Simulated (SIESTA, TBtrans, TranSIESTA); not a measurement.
# Green-function transport: Cu chain with one bond drawn out by 0.3 Å, first of a series, part 3 of 5

How does the conductance change along a series of junctions, the first being Cu chain with one bond drawn out by 0.3 Å? The current runs along the third cell vector; the first and last atoms are layers of the leads.

SIESTA 5.4.2, TranSIESTA 5.4.2 and TBtrans 5.4.2; PBEsol, numerical atomic orbitals (DZP), PseudoDojo norm-conserving files converted to PSML; Green functions with half-infinite leads (the session's first sound run).

So far, conductance (G₀): step 4 (transmission at zero bias, case stretch 0.3 Å) 1.72. Also open channels of the lead: step 4 1.000.

In doubt: a PseudoDojo file used here is known to give poor structures and forces, which bears on pressures, cells, forces and phonons.

### Step 6. Transmission and current under bias, case stretch 0.3 Å

This step: PBEsol, numerical atomic orbitals (DZP), PseudoDojo norm-conserving files converted to PSML; open system by non-equilibrium Green functions (TBtrans 5.4.2).

The transmission is formed anew from the Hamiltonian under bias, and the current is its integral weighted by the difference of the leads' Fermi functions.

Contents of TBT.fdf:

```
TS.Voltage 0.5 eV
%block TBT.k
  1 0 0 0.0
  0 1 0 0.0
  0 0 1 0.0
%endblock TBT.k
%block TBT.Contour.line
  from -2.0125 eV to 2.0125 eV
  delta 0.025 eV
  method mid-rule
%endblock TBT.Contour.line
TBT.T.Bulk true
TBT.DOS.Gf true
TBT.T.Eig 3
TBT.Elecs.Eta 0.0001 eV
TBT.DOS.A true
TBT.Current.Orb true
%include DEV.fdf
```

The run is started by

```sh
OMP_NUM_THREADS=1 mpirun -n 4 tbtrans TBT.fdf > s0.tbt0.5.out
```

The program printed:

```text
[set-up: chosen lines alone; mixer, timer, moment and ruler lines and repeats of a warning are left out throughout]
                           *  WELCOME TO TBtrans  *
reinit: Reading from file TBT.fdf
reinit: System Label: DEV
tbt: Number of transport k-points = 1
tbt: Electronic temperature (reference)             =  300.0000 K
tbt: Voltage                                        =    0.5000 Volts
tbt:           >> Electrodes <<
tbt: >> Left
tbt:   Chemical shift                               =    0.250000 eV
tbt:   Electronic temperature                       =  300.000000 K
tbt:   Electrode self-energy imaginary Eta          =  0.1000E-03 eV
tbt: >> Right
tbt:   Chemical shift                               =   -0.250000 eV
tbt:   Electronic temperature                       =  300.000000 K
tbt:   Electrode self-energy imaginary Eta          =  0.1000E-03 eV
ts:              >> TBtrans contour <<
 Left principal cell is perfect!
 Right principal cell is perfect!
Region (4): [A]-device
  [ 5 -- 8 ]
  [ 1 -- 4 ]
  [ 5 -- 6 ]
  [ 9 -- 12 ]
  [ 7 -- 8 ]
Region (3): [TRI] device region
tbt: [memory] sum of electrode and sparse: 828.555 kB
tbt: Estimated file size of DEV.TBT.nc: 2.601 MB
[...]
Currents (ensure entire Fermi function window):
Left -> Right, V [V] / I [A]: 0.500000     V / 0.186996E-04 A
Left -> Right, V [V] / P [W]: 0.500000     V / -.469965E-05 W
```

Wall time 2.4 s (4 MPI ranks of Arm Neoverse V2, shared host); peak memory 0.19 GiB.

Numbers from this step:

```
transmission at the Fermi level : 0.9589
current                         : 3.74e-5 A, both spins
```

One spin; bias 0.5 V. Table of transmission by energy, zero at the mean Fermi level:

energy (eV), transmission and a bar from the least value:
```
   -2.000       0.87 
   -1.800       0.90 
   -1.600       0.91 #
   -1.400       0.91 #
   -1.200       1.04 ###
   -1.000       1.62 ##############
   -0.800       2.22 #########################
   -0.600       2.38 ############################
   -0.425       2.48 ##############################
   -0.400       2.48 ##############################
   -0.200       0.88 
    0.000       0.96 ##
    0.200       0.98 ##
    0.400       0.98 ##
    0.600       0.99 ##
    0.800       0.99 ##
    1.000       0.99 ##
    1.200       0.99 ##
    1.400       0.99 ##
    1.600       1.00 ##
    1.800       1.00 ##
    2.000       1.00 ##
```

The current is 37.4 μA for both spins, so I/V is 0.965 G0. TBtrans prints one spin, half of that. By hand: Landauer's sum over the window from -0.25 to 0.25 eV: T at five even points is 0.877, 0.924, 0.959, 0.973, 0.980, Simpson's rule gives a mean of 0.947, and I ≈ 77.48 µS × 0.947 × 0.5 V = 36.7 μA, with sharp Fermi edges.

### Step 7. The junction at zero bias, case stretch 0.7 Å

This step: PBEsol, numerical atomic orbitals (DZP), PseudoDojo norm-conserving files converted to PSML; open system by non-equilibrium Green functions (TranSIESTA 5.4.2).

Changed here: stretch 0.7 Å.

Contents of DEV.fdf:

```
SystemLabel DEV
NumberOfAtoms 12
NumberOfSpecies 1
%block ChemicalSpeciesLabel
  1 29 Cu
%endblock ChemicalSpeciesLabel
LatticeConstant 1.0 Ang
%block LatticeVectors
  9.000000 0.000000 0.000000
  0.000000 9.000000 0.000000
  0.000000 0.000000 28.300000
%endblock LatticeVectors
AtomicCoordinatesFormat Ang
%block AtomicCoordinatesAndAtomicSpecies
  4.500000 4.500000 1.150000 1
  4.500000 4.500000 3.450000 1
  4.500000 4.500000 5.750000 1
  4.500000 4.500000 8.050000 1
  4.500000 4.500000 10.350000 1
  4.500000 4.500000 12.650000 1
  4.500000 4.500000 15.650000 1
  4.500000 4.500000 17.950000 1
  4.500000 4.500000 20.250000 1
  4.500000 4.500000 22.550000 1
  4.500000 4.500000 24.850000 1
  4.500000 4.500000 27.150000 1
%endblock AtomicCoordinatesAndAtomicSpecies
XC.Functional GGA
XC.Authors PBEsol
PAO.BasisSize DZP
PAO.EnergyShift 0.01 Ry
PAO.SplitNorm 0.15
Mesh.Cutoff 300 Ry
ElectronicTemperature 300 K
Spin non-polarized
MaxSCFIterations 200
SCF.MustConverge true
SCF.DM.Tolerance 0.002
SCF.H.Tolerance 0.03 eV
TS.SCF.DM.Tolerance 0.0001
TS.SCF.H.Tolerance 2.205e-04 Ry
SCF.Mixer.Method Pulay
SCF.Mixer.Weight 0.1
SCF.Mixer.History 10
WriteMullikenPop 1
%block kgrid.MonkhorstPack
  1 0 0 0.0
  0 1 0 0.0
  0 0 6 0.0
%endblock kgrid.MonkhorstPack
%block TS.Elecs
  Left
  Right
%endblock TS.Elecs
%block TS.Elec.Left
  HS ELEC.TSHS
  DM-init bulk
  chemical-potential Left
  semi-inf-direction -A3
  electrode-position 1
  bulk true
  Eta 0.0001 eV
  Out-of-core true
  tbt.Out-of-core false
%endblock TS.Elec.Left
%block TS.Elec.Right
  HS ELEC.TSHS
  DM-init bulk
  chemical-potential Right
  semi-inf-direction +A3
  electrode-position end -1
  bulk true
  Eta 0.0001 eV
  Out-of-core true
  tbt.Out-of-core false
%endblock TS.Elec.Right
%block TS.ChemPots
  Left
  Right
%endblock TS.ChemPots
%block TS.ChemPot.Left
  mu V/2
  contour.eq
    begin
      C-Left
      T-Left
    end
%endblock TS.ChemPot.Left
%block TS.Contour.C-Left
  part circle
  from -130.0 eV + V/2 to -10 kT + V/2
  points 40
  method g-legendre
%endblock TS.Contour.C-Left
%block TS.Contour.T-Left
  part tail
  from prev to inf
  points 10
  method g-fermi
%endblock TS.Contour.T-Left
%block TS.ChemPot.Right
  mu -V/2
  contour.eq
    begin
      C-Right
      T-Right
    end
%endblock TS.ChemPot.Right
%block TS.Contour.C-Right
  part circle
  from -130.0 eV - V/2 to -10 kT - V/2
  points 40
  method g-legendre
%endblock TS.Contour.C-Right
%block TS.Contour.T-Right
  part tail
  from prev to inf
  points 10
  method g-fermi
%endblock TS.Contour.T-Right
TS.Elecs.Neglect.Principal true
TS.Contours.Eq.Pole 2.5 eV
%block TS.Contours.nEq
  neq
%endblock TS.Contours.nEq
%block TS.Contour.nEq.neq
  part line
  from -|V|/2 - 5 kT to |V|/2 + 5 kT
  delta 0.02 eV
  method mid-rule
%endblock TS.Contour.nEq.neq
SaveElectrostaticPotential true
DM.UseSaveDM true
SolutionMethod transiesta
TS.Voltage 0 eV
TS.SCF.dQ.Converge false
TS.Contours.nEq.Eta 0.005 eV
```

The run is started by

```sh
OMP_NUM_THREADS=1 mpirun -n 4 siesta DEV.fdf > s1.scf0.out
```

The program printed:

```text
[...]
initatomlists: Number of atoms, orbitals, and projectors:     12   228   216
siesta: k-grid: Number of k-points = 4
ts: Voltage                                         =    0.0000 Volts
Attempting to read DM, EDM from TSDE file... Failed...
Attempting to read DM from file... Failed...
InitMesh: MESH = 96 x 96 x 300 = 2764800
[...]
iscf     Eharris(eV)        E_KS(eV)     FreeEng(eV)     dDmax    Ef(eV) dHmax(eV)
[...]
ts-scf:   12   -73534.230204   -73534.216338   -73534.216338  0.000613 -4.188987  0.032846
[...]
ts-q:    75.537    75.546     0.453    75.546     0.453 -0.103E-01
ts-scf:   15   -73534.228000   -73534.228728   -73534.228728  0.000019 -4.188987  0.001281
[...]
SCF Convergence by DM+H criterion
max |DM_out - DM_in|         :     0.0000192282
max |H_out - H_in|      (eV) :     0.0012807628
     Q(TS) - Q(dev)          :    -0.0103337597
SCF cycle converged after 15 iterations
Total charge                  [Q]  :    227.98967
Excess charge                [dQ]  : -1.03338E-02
siesta:         Total =  -61807.406948
siesta:         Fermi =      -4.188987
dhscf: Vacuum level (max, mean) =    0.092087    0.054579 eV
Job completed
```

It took 24 s on 4 MPI ranks; peak memory 0.97 GiB.

Numbers from this step:

```yaml
excess_charge_of_the_open_region: -0.0103 e
```

The open region is not held to a fixed charge; it ends 0.010 electron under neutrality, which is small.

### Step 8. Transmission at zero bias, case stretch 0.7 Å

This step: PBEsol, numerical atomic orbitals (DZP), PseudoDojo norm-conserving files converted to PSML; open system by non-equilibrium Green functions (TBtrans 5.4.2).

TBT.fdf: that of step 6 with these lines changed.

```diff
@@ -1,2 +1,2 @@
-TS.Voltage 0.5 eV
+TS.Voltage 0 eV
 %block TBT.k
```

The run is started by

```sh
OMP_NUM_THREADS=1 mpirun -n 4 tbtrans TBT.fdf > s1.tbt0.out
```

The program printed:

```text
[set-up: chosen lines alone; mixer, timer, moment and ruler lines and repeats of a warning are left out throughout]
                           *  WELCOME TO TBtrans  *
reinit: Reading from file TBT.fdf
reinit: System Label: DEV
tbt: Number of transport k-points = 1
tbt: Electronic temperature (reference)             =  300.0000 K
tbt: No applied bias
tbt:           >> Electrodes <<
tbt: >> Left
tbt:   Chemical shift                               =    0.000000 eV
tbt:   Electronic temperature                       =  300.000000 K
[...]
tbt:   Chemical shift                               =    0.000000 eV
tbt:   Electronic temperature                       =  300.000000 K
tbt:   Electrode self-energy imaginary Eta          =  0.1000E-03 eV
ts:              >> TBtrans contour <<
 Left principal cell is perfect!
 Right principal cell is perfect!
Region (4): [A]-device
  [ 5 -- 8 ]
  [ 1 -- 4 ]
  [ 5 -- 6 ]
  [ 9 -- 12 ]
  [ 7 -- 8 ]
Region (3): [TRI] device region
tbt: [memory] sum of electrode and sparse: 826.016 kB
tbt: Estimated file size of DEV.TBT.nc: 2.570 MB
[...]
Currents (ensure entire Fermi function window):
Left -> Right, V [V] / I [A]:  0.00000     V /  0.00000     A
Left -> Right, V [V] / P [W]:  0.00000     V /  0.00000     W
```

The job ended after 2.4 s (4 MPI ranks; peak memory 0.19 GiB).

The conductance is 1.43 G0, 17 % under that of the case stretch 0.3 Å. That is a thermal mean; T at the Fermi level itself gives 0.847 G0.

### Step 9. The open system under bias, case stretch 0.7 Å, bias 0.5 V

This step: PBEsol, numerical atomic orbitals (DZP), PseudoDojo norm-conserving files converted to PSML; open system by non-equilibrium Green functions (TranSIESTA 5.4.2).

At this level the bias starts from its own zero-bias density: 0.5 V.

DEV.fdf: that of step 7 with these lines changed.

```diff
@@ -35,3 +35,3 @@
 Spin non-polarized
-MaxSCFIterations 200
+MaxSCFIterations 120
 SCF.MustConverge true
@@ -40,6 +40,6 @@
 TS.SCF.DM.Tolerance 0.0001
-TS.SCF.H.Tolerance 2.205e-04 Ry
+TS.SCF.H.Tolerance 3.675e-04 Ry
 SCF.Mixer.Method Pulay
 SCF.Mixer.Weight 0.1
-SCF.Mixer.History 10
+SCF.Mixer.History 4
 WriteMullikenPop 1
@@ -134,3 +134,3 @@
 SolutionMethod transiesta
-TS.Voltage 0 eV
+TS.Voltage 0.5 eV
 TS.SCF.dQ.Converge false
```

The run is started by

```sh
OMP_NUM_THREADS=1 mpirun -n 4 siesta DEV.fdf > s1.scf0.5.out
```

The program printed:

```text
[...]
initatomlists: Number of atoms, orbitals, and projectors:     12   228   216
siesta: k-grid: Number of k-points = 4
ts: Voltage                                         =    0.5000 Volts
Attempting to read DM, EDM from TSDE file... Succeeded...
InitMesh: MESH = 96 x 96 x 300 = 2764800
[...]
iscf     Eharris(eV)        E_KS(eV)     FreeEng(eV)     dDmax    Ef(eV) dHmax(eV)
[...]
ts-scf:   17   -73534.110441   -73534.109657   -73534.109657  0.000243 -4.188987  0.002023
ts-q:    75.543    75.546     0.458    75.546     0.440 -0.131E-01
[...]
ts-q:    75.543    75.546     0.458    75.546     0.440 -0.132E-01
ts-scf:   20   -73534.108265   -73534.108626   -73534.108626  0.000087 -4.188987  0.000295
[...]
SCF Convergence by DM+H criterion
max |DM_out - DM_in|         :     0.0000870252
max |H_out - H_in|      (eV) :     0.0002946665
     Q(TS) - Q(dev)          :    -0.0131701990
SCF cycle converged after 20 iterations
Total charge                  [Q]  :    227.98683
Excess charge                [dQ]  : -1.31702E-02
siesta:         Total =  -61807.286845
siesta:         Fermi =      -4.188987
dhscf: Vacuum level (max, mean) =    0.342083    0.050714 eV
Job completed
```

The job ended after 14 s (4 MPI ranks; peak memory 0.96 GiB).

The open region is not held to a fixed charge; it ends 0.013 electron under neutrality, which is small. Over a third of the bias falls in the electrode layers or within 2 Å of them; a longer scattering region was not tried.

### Step 10. Transmission and current under bias, case stretch 0.7 Å, bias 0.5 V

This step: PBEsol, numerical atomic orbitals (DZP), PseudoDojo norm-conserving files converted to PSML; open system by non-equilibrium Green functions (TBtrans 5.4.2).

TBT.fdf: that of step 8 with these lines changed.

```diff
@@ -1,2 +1,2 @@
-TS.Voltage 0 eV
+TS.Voltage 0.5 eV
 %block TBT.k
```

The run is started by

```sh
OMP_NUM_THREADS=1 mpirun -n 4 tbtrans TBT.fdf > s1.tbt0.5.out
```

The program printed:

```text
[set-up: chosen lines alone; mixer, timer, moment and ruler lines and repeats of a warning are left out throughout]
                           *  WELCOME TO TBtrans  *
reinit: Reading from file TBT.fdf
reinit: System Label: DEV
tbt: Number of transport k-points = 1
tbt: Electronic temperature (reference)             =  300.0000 K
tbt: Voltage                                        =    0.5000 Volts
tbt:           >> Electrodes <<
tbt: >> Left
tbt:   Chemical shift                               =    0.250000 eV
tbt:   Electronic temperature                       =  300.000000 K
[...]
tbt:   Chemical shift                               =   -0.250000 eV
tbt:   Electronic temperature                       =  300.000000 K
tbt:   Electrode self-energy imaginary Eta          =  0.1000E-03 eV
ts:              >> TBtrans contour <<
 Left principal cell is perfect!
 Right principal cell is perfect!
Region (4): [A]-device
  [ 5 -- 8 ]
  [ 1 -- 4 ]
  [ 5 -- 6 ]
  [ 9 -- 12 ]
  [ 7 -- 8 ]
Region (3): [TRI] device region
tbt: [memory] sum of electrode and sparse: 826.016 kB
tbt: Estimated file size of DEV.TBT.nc: 2.570 MB
[...]
Currents (ensure entire Fermi function window):
Left -> Right, V [V] / I [A]: 0.500000     V / 0.157141E-04 A
Left -> Right, V [V] / P [W]: 0.500000     V / -.374536E-05 W
```

Run time: 2.4 s. Hardware: 4 MPI ranks; peak memory 0.19 GiB.

The current is 31.4 μA for both spins, so I/V is 0.811 G0. TBtrans prints one spin, half of that. By hand: Landauer's sum over the window from -0.25 to 0.25 eV: T at five even points is 0.475, 0.785, 0.835, 0.863, 0.886, Simpson's rule gives a mean of 0.802, and I ≈ 77.48 µS × 0.802 × 0.5 V = 31.1 μA, with sharp Fermi edges.

### Step 11. Transmission at zero bias, case stretch 1.2 Å

Changed here: stretch 1.2 Å. The self-consistent run for this step, of the same form as before, is left out; it ended after 42 cycles with 0.02 electron out of balance.

TBT.fdf: that of step 10 with these lines changed.

```diff
@@ -1,2 +1,2 @@
-TS.Voltage 0.5 eV
+TS.Voltage 0 eV
 %block TBT.k
```

The run is started by

```sh
OMP_NUM_THREADS=1 mpirun -n 4 tbtrans TBT.fdf > s2.tbt0.out
```

The program printed:

```text
[set-up: chosen lines alone; mixer, timer, moment and ruler lines and repeats of a warning are left out throughout]
                           *  WELCOME TO TBtrans  *
reinit: Reading from file TBT.fdf
reinit: System Label: DEV
tbt: Number of transport k-points = 1
tbt: Electronic temperature (reference)             =  300.0000 K
tbt: No applied bias
tbt:           >> Electrodes <<
tbt: >> Left
tbt:   Chemical shift                               =    0.000000 eV
tbt:   Electronic temperature                       =  300.000000 K
[...]
tbt:   Chemical shift                               =    0.000000 eV
tbt:   Electronic temperature                       =  300.000000 K
tbt:   Electrode self-energy imaginary Eta          =  0.1000E-03 eV
ts:              >> TBtrans contour <<
 Left principal cell is perfect!
 Right principal cell is perfect!
Region (4): [A]-device
  [ 5 -- 8 ]
  [ 1 -- 4 ]
  [ 5 -- 6 ]
  [ 9 -- 12 ]
  [ 7 -- 8 ]
Region (3): [TRI] device region
tbt: [memory] sum of electrode and sparse: 804.688 kB
tbt: Estimated file size of DEV.TBT.nc: 2.311 MB
[...]
Currents (ensure entire Fermi function window):
Left -> Right, V [V] / I [A]:  0.00000     V /  0.00000     A
Left -> Right, V [V] / P [W]:  0.00000     V /  0.00000     W
```

It took 2.4 s on 4 MPI ranks; peak memory 0.2 GiB.

The conductance is 0.713 G0, 0.42 times that of the case stretch 0.3 Å. That is a thermal mean; T at the Fermi level itself gives 0.542 G0.

### Step 12. Self-consistent junction under bias, case stretch 1.2 Å, bias 0.5 V

This step: PBEsol, numerical atomic orbitals (DZP), PseudoDojo norm-conserving files converted to PSML; open system by non-equilibrium Green functions (TranSIESTA 5.4.2).

At this level the bias starts from its own zero-bias density: 0.5 V.

DEV.fdf: that of step 9 with these lines changed.

```diff
@@ -10,3 +10,3 @@
   0.000000 9.000000 0.000000
-  0.000000 0.000000 28.300000
+  0.000000 0.000000 28.800000
 %endblock LatticeVectors
@@ -20,8 +20,8 @@
   4.500000 4.500000 12.650000 1
-  4.500000 4.500000 15.650000 1
-  4.500000 4.500000 17.950000 1
-  4.500000 4.500000 20.250000 1
-  4.500000 4.500000 22.550000 1
-  4.500000 4.500000 24.850000 1
-  4.500000 4.500000 27.150000 1
+  4.500000 4.500000 16.150000 1
+  4.500000 4.500000 18.450000 1
+  4.500000 4.500000 20.750000 1
+  4.500000 4.500000 23.050000 1
+  4.500000 4.500000 25.350000 1
+  4.500000 4.500000 27.650000 1
 %endblock AtomicCoordinatesAndAtomicSpecies
```

The run is started by

```sh
OMP_NUM_THREADS=1 mpirun -n 4 siesta DEV.fdf > s2.scf0.5.out
```

The program printed:

```text
[...]
initatomlists: Number of atoms, orbitals, and projectors:     12   228   216
siesta: k-grid: Number of k-points = 4
ts: Voltage                                         =    0.5000 Volts
Attempting to read DM, EDM from TSDE file... Succeeded...
InitMesh: MESH = 96 x 96 x 320 = 2949120
[...]
iscf     Eharris(eV)        E_KS(eV)     FreeEng(eV)     dDmax    Ef(eV) dHmax(eV)
[...]
ts-scf:   17   -73533.640395   -73533.640930   -73533.640930  0.000125 -4.184002  0.002400
ts-q:    75.546    75.546     0.451    75.546     0.437 -0.187E-01
[...]
ts-q:    75.546    75.546     0.451    75.546     0.437 -0.187E-01
ts-scf:   20   -73533.640271   -73533.640274   -73533.640274  0.000063 -4.184002  0.001126
[...]
SCF Convergence by DM+H criterion
max |DM_out - DM_in|         :     0.0000627165
max |H_out - H_in|      (eV) :     0.0011259280
     Q(TS) - Q(dev)          :    -0.0187113599
SCF cycle converged after 20 iterations
Total charge                  [Q]  :    227.98129
Excess charge                [dQ]  : -1.87114E-02
siesta:         Total =  -61806.818494
siesta:         Fermi =      -4.184002
dhscf: Vacuum level (max, mean) =    0.342096    0.015329 eV
Job completed
```

Elapsed: 14 s, on 4 MPI ranks; peak memory 0.98 GiB.

The open region is not held to a fixed charge; it ends 0.019 electron under neutrality, which is small. Over a third of the bias falls in the electrode layers or within 2 Å of them; a longer scattering region was not tried.

### Step 13. Transmission and current under bias, case stretch 1.2 Å, bias 0.5 V

This step: PBEsol, numerical atomic orbitals (DZP), PseudoDojo norm-conserving files converted to PSML; open system by non-equilibrium Green functions (TBtrans 5.4.2).

TBT.fdf: that of step 11 with these lines changed.

```diff
@@ -1,2 +1,2 @@
-TS.Voltage 0 eV
+TS.Voltage 0.5 eV
 %block TBT.k
```

The run is started by

```sh
OMP_NUM_THREADS=1 mpirun -n 4 tbtrans TBT.fdf > s2.tbt0.5.out
```

The program printed:

```text
[set-up: chosen lines alone; mixer, timer, moment and ruler lines and repeats of a warning are left out throughout]
                           *  WELCOME TO TBtrans  *
reinit: Reading from file TBT.fdf
reinit: System Label: DEV
tbt: Number of transport k-points = 1
tbt: Electronic temperature (reference)             =  300.0000 K
tbt: Voltage                                        =    0.5000 Volts
tbt:           >> Electrodes <<
tbt: >> Left
tbt:   Chemical shift                               =    0.250000 eV
tbt:   Electronic temperature                       =  300.000000 K
[...]
tbt:   Chemical shift                               =   -0.250000 eV
tbt:   Electronic temperature                       =  300.000000 K
tbt:   Electrode self-energy imaginary Eta          =  0.1000E-03 eV
ts:              >> TBtrans contour <<
 Left principal cell is perfect!
 Right principal cell is perfect!
Region (4): [A]-device
  [ 5 -- 8 ]
  [ 1 -- 4 ]
  [ 5 -- 6 ]
  [ 9 -- 12 ]
  [ 7 -- 8 ]
Region (3): [TRI] device region
tbt: [memory] sum of electrode and sparse: 804.688 kB
tbt: Estimated file size of DEV.TBT.nc: 2.311 MB
[...]
Currents (ensure entire Fermi function window):
Left -> Right, V [V] / I [A]: 0.500000     V / 0.113763E-04 A
Left -> Right, V [V] / P [W]: 0.500000     V / -.276037E-05 W
```

It took 2.4 s on 4 MPI ranks; peak memory 0.2 GiB.

The current is 22.8 μA for both spins, so I/V is 0.587 G0. TBtrans prints one spin, half of that. By hand: Landauer's sum over the window from -0.25 to 0.25 eV: T at five even points is 0.502, 0.560, 0.595, 0.616, 0.633, Simpson's rule gives a mean of 0.586, and I ≈ 77.48 µS × 0.586 × 0.5 V = 22.7 μA, with sharp Fermi edges.

(Continued in part 4 of 5.)

[Logs are printed without paths, hosts, clocks, repeated set-up lines and the standing remarks that a program may print on its own settings, such as how far it seeks lower states.]

[Hosts, paths, dates, database ids (printed as entryN), source tags and the programs' standing remarks are cut or masked in the printed files.]

[The hand estimate by Mott's formula is printed only where it lies within 25 % of the full integral.]
